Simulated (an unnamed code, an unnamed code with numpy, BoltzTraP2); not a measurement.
# SrCaTe2 (invented, CuAu-ordered zincblende type): deformation potentials from strained cells, part 2 of 2

Aim: how do the band edges of SrCaTe2 (invented, CuAu-ordered zincblende type) move and split under small strains? The cell was relaxed beforehand at this level; its volume lies 9.9 % under that of the starting entry.

unnamed code; DFT PBE, scalar-relativistic, plane waves, PAW.

So far. Step 5 (Strained cell: uniform, -0.5 %): The pressure is 0.36 GPa.

**8. Strained cell: along z, +0.5 %**

A stretch along z gives the potentials and stresses for that axis.

The cell differs from the one that the last finished run ended in (a 5.128 → 5.154 Å, c 7.274 → 7.310 Å).

File input.yaml:

```yaml
crystal:
  lattice:
    - [5.1538173136, 0.0, 0.0]
    - [0.0, 5.1538173136, 0.0]
    - [0.0, 0.0, 7.3101175915]
  atoms:
    - { symbol: Ca, position: [0.0, 0.0, 0.0] }
    - { symbol: Sr, position: [0.5, 0.5, 0.5] }
    - { symbol: Te, position: [0.0, 0.5, 0.2334156203] }
    - { symbol: Te, position: [0.5, 0.0, 0.7665843797] }
kpoints:
  mp_grid: { grid: [4, 4, 4] }
hamiltonian:
  xc: pbe
scf:
  occupations: { method: gaussian, width: 0.01 }
  n_extra_bands: 8
output:
  forces: true
  stress: true
  eigenvalues: true
  eigenstates: { kpoints: [[0.0, 0.0, 0.0], [0.5, 0.5, 0.0], [0.5, 0.5, 0.0]] }
  write_potential: true
  volumetric_format: npy
relax:
  adjacent_minimum: "off"
  f_tol: 0.002
  max_steps: 30
```

Launch:

```console
> dft run input.yaml --threads 2 --pin off --max-ram 5120MiB --backend cpu --events-out ev --progress --plain --runs-dir out
```

Numbers of over 12 decimals in the logs are rounded to 6 here.

What it wrote:

```text
[...]
Crystal: 4 atoms, lattice volume = 194.170 Å³
Basis set: ecut = 420 eV, 3785 PW (Γ), exchange–correlation on 72×72×100 points (8 copies of the dense FFT grid, shifted against one another)
Bands: 34, of which v1, the nominal top of the filled ones, is band 26 counted from 1 (25 counted from 0)
Symmetry: 8 space group operations
[...]
k-point 17: bands = [... 22 lower, 2.3046, 2.3131, 2.7568, 2.7568, 6.1984, 6.1984, 7.0171, 7.4550, ... 4 higher]
--- Relaxed structure (2 steps of the walk, 2 accepted, 0 SCFs on fresh bases) ---
  F+E_penalty+E_count = -19326.75694400 eV   max|allowed force component| = 1.947e-3 eV/Å
  atoms:
    - { symbol: Ca, position: [0, 0, 0] }
    - { symbol: Sr, position: [0.5, 0.5, 0.500000] }
    - { symbol: Te, position: [0, 0.5, 0.233618] }
    - { symbol: Te, position: [0.5, 0, 0.766382] }
[key lines of the parts left out:]
SCF converged after 4 iterations
Free energy (F): -19326.756944 eV
Fermi energy:    4.355765 eV
P = ⅓ Tr σ = -0.1127 GPa (-1.127 kbar)
```

Wall time 10 s (2 threads of Intel Xeon Platinum 8488C (Sapphire Rapids), shared host); peak memory 0.52 GiB; 20 s of CPU time.

From the run's Fermi level; bands 1 to 26 are filled. Levels at the listed points:

```csv
k1,k2,k3,band 24 (eV),band 25 (eV),band 26 (eV),band 27 (eV),band 28 (eV),band 29 (eV)
0,0,0,-1.574,-1.49,-1.49,1.377,1.621,2.674
0.5,0.5,0,-1.558,-1.558,-1.377,1.65,1.65,2.447
0.5,0.5,0,-1.558,-1.558,-1.377,1.65,1.65,2.447
```

**9. Strained cell: along z, -0.5 %**

The opposite sign, so that central differences cancel the even orders.

The cell differs from the one that the last finished run ended in (c 7.310 → 7.237 Å).

input.yaml: that of step 8 with these lines changed.

```diff
@@ -4,3 +4,3 @@
     - [0.0, 5.1538173136, 0.0]
-    - [0.0, 0.0, 7.3101175915]
+    - [0.0, 0.0, 7.2373801031]
   atoms:
```

What it wrote:

```text
[...]
Crystal: 4 atoms, lattice volume = 192.238 Å³
Basis set: ecut = 420 eV, 3761 PW (Γ), exchange–correlation on 72×72×100 points (8 copies of the dense FFT grid, shifted against one another)
Bands: 34, of which v1, the nominal top of the filled ones, is band 26 counted from 1 (25 counted from 0)
Symmetry: 8 space group operations
[...]
--- Relaxed structure (3 steps of the walk, 3 accepted, 0 SCFs on fresh bases) ---
  F+E_penalty+E_count = -19326.75706914 eV   max|allowed force component| = 1.767e-5 eV/Å
  atoms:
    - { symbol: Ca, position: [0, 0.0, 0.0] }
    - { symbol: Sr, position: [0.500000, 0.500000, 0.500000] }
    - { symbol: Te, position: [0, 0.500000, 0.233234] }
    - { symbol: Te, position: [0.500000, 0.0, 0.766766] }
[key lines of the parts left out:]
SCF converged after 3 iterations
Free energy (F): -19326.757069 eV
Fermi energy:    4.445044 eV
P = ⅓ Tr σ = 0.1167 GPa (1.167 kbar)
```

Elapsed: 15 s, on 2 threads; peak memory 0.51 GiB; 29 s of CPU time.

From the run's Fermi level; bands 1 to 26 are filled. Levels at the listed points:

```csv
k1,k2,k3,band 24 (eV),band 25 (eV),band 26 (eV),band 27 (eV),band 28 (eV),band 29 (eV)
0,0,0,-1.589,-1.519,-1.519,1.384,1.609,2.671
0.5,0.5,0,-1.565,-1.565,-1.384,1.626,1.626,2.438
0.5,0.5,0,-1.565,-1.565,-1.384,1.626,1.626,2.438
```

**10. Deformation potentials**

Levels of different cells share no zero. Differences between bands need none; single edges are taken against the potential at the nuclei and a deep semicore band.

This step: DFT PBE, scalar-relativistic, plane waves, PAW (unnamed code with numpy post-processing).

Numbers from this step:

- modulus for uniform scaling (Voigt): 23.1 GPa
- conduction volume potential: 1.395 eV, from the deepest semicore band
- valence volume potential: 3.574 eV, from the deepest semicore band
- longitudinal constants: 29.8, 29.8, 24.8 GPa, along x, y and z of the run's Cartesian frame, ions relaxed
- effective acoustic potentials: 1.38, 3.43 eV, electrons and holes, as the scattering model takes them: the volume part, with a shear part where a uniaxial potential or b and d were obtained; below cubic symmetry the r.m.s. over the strain directions that were run, each counted once
- bulk modulus: 23.1 GPa
- volume deformation potential of the gap: -2.178 eV, dE_gap/dlnV
- pressure coefficient of the gap: 91.9 meV/GPa

Central differences at +-0.005; hydro per unit volume strain; mean over a degenerate set; potential at the nuclei: smooth potential under a Gaussian of 0.2 Å, mean over atoms; neither reference gives absolute potentials. Deformation, by row:

```csv
strain,band,point,kx (Å⁻¹),ky (Å⁻¹),kz (Å⁻¹),"dE/d(strain), from the electrostatic potential at the nuclei (eV)",the same from the deepest semicore band (eV),lowest branch less the mean (eV),highest branch less the mean (eV)
hydro,conduction,Γ,0,0,0,-0.397,1.395,-,-
hydro,conduction,M,-0.61,-0.61,0,2.355,4.148,0,0
hydro,valence,M,-0.61,-0.61,0,1.781,3.574,-,-
xx,conduction,Γ,0,0,0,-0.399,1.417,-,-
xx,conduction,M,-0.61,-0.61,0,2.188,4.004,-0.293,0.293
xx,valence,M,-0.61,-0.61,0,2.12,3.935,-,-
zz,conduction,Γ,0,0,0,-0.392,1.342,-,-
zz,conduction,M,-0.61,-0.61,0,2.693,4.427,0,0
zz,valence,M,-0.61,-0.61,0,1.111,2.845,-,-
```

One per cent more volume, by uniform scaling, moves the gap of 2.76 eV by -22 meV.

**11. Results**

| Quantity | Value |
| --- | --- |
| modulus for uniform scaling (Voigt) | 23.1 GPa |
| conduction volume potential | 1.395 eV, from the deepest semicore band |
| valence volume potential | 3.574 eV, from the deepest semicore band |
| longitudinal constants | 29.8, 29.8, 24.8 GPa, along x, y and z of the run's Cartesian frame, ions relaxed |
| effective acoustic potentials | 1.38, 3.43 eV, electrons and holes, as the scattering model takes them: the volume part, with a shear part where a uniaxial potential or b and d were obtained; below cubic symmetry the r.m.s. over the strain directions that were run, each counted once |
| bulk modulus | 23.1 GPa |
| volume deformation potential of the gap | -2.178 eV, dE_gap/dlnV |
| pressure coefficient of the gap | 91.9 meV/GPa |

The gap changes by -2.18 eV per unit of uniform volume strain, and by 92 meV per GPa of hydrostatic pressure. Uniform shrinking of the cell opens the gap. Differences between bands need no reference. Shifts of a single edge depend on the reference, and neither one used here is absolute. Spin–orbit coupling is left out, which can shift and split bands of the heavier elements. The structure was built on a prototype and is not known to exist; its stability against other structures was not tested.

[Launcher and loader lines and one remark on files are left out of these logs.]

[Logs are printed without paths, hosts, clocks, repeated set-up lines and the standing remarks that a program may print on its own settings, such as how far it seeks lower states.]

[Hosts, paths, dates, database ids (printed as entryN), source tags and the programs' standing remarks are cut or masked in the printed files.]
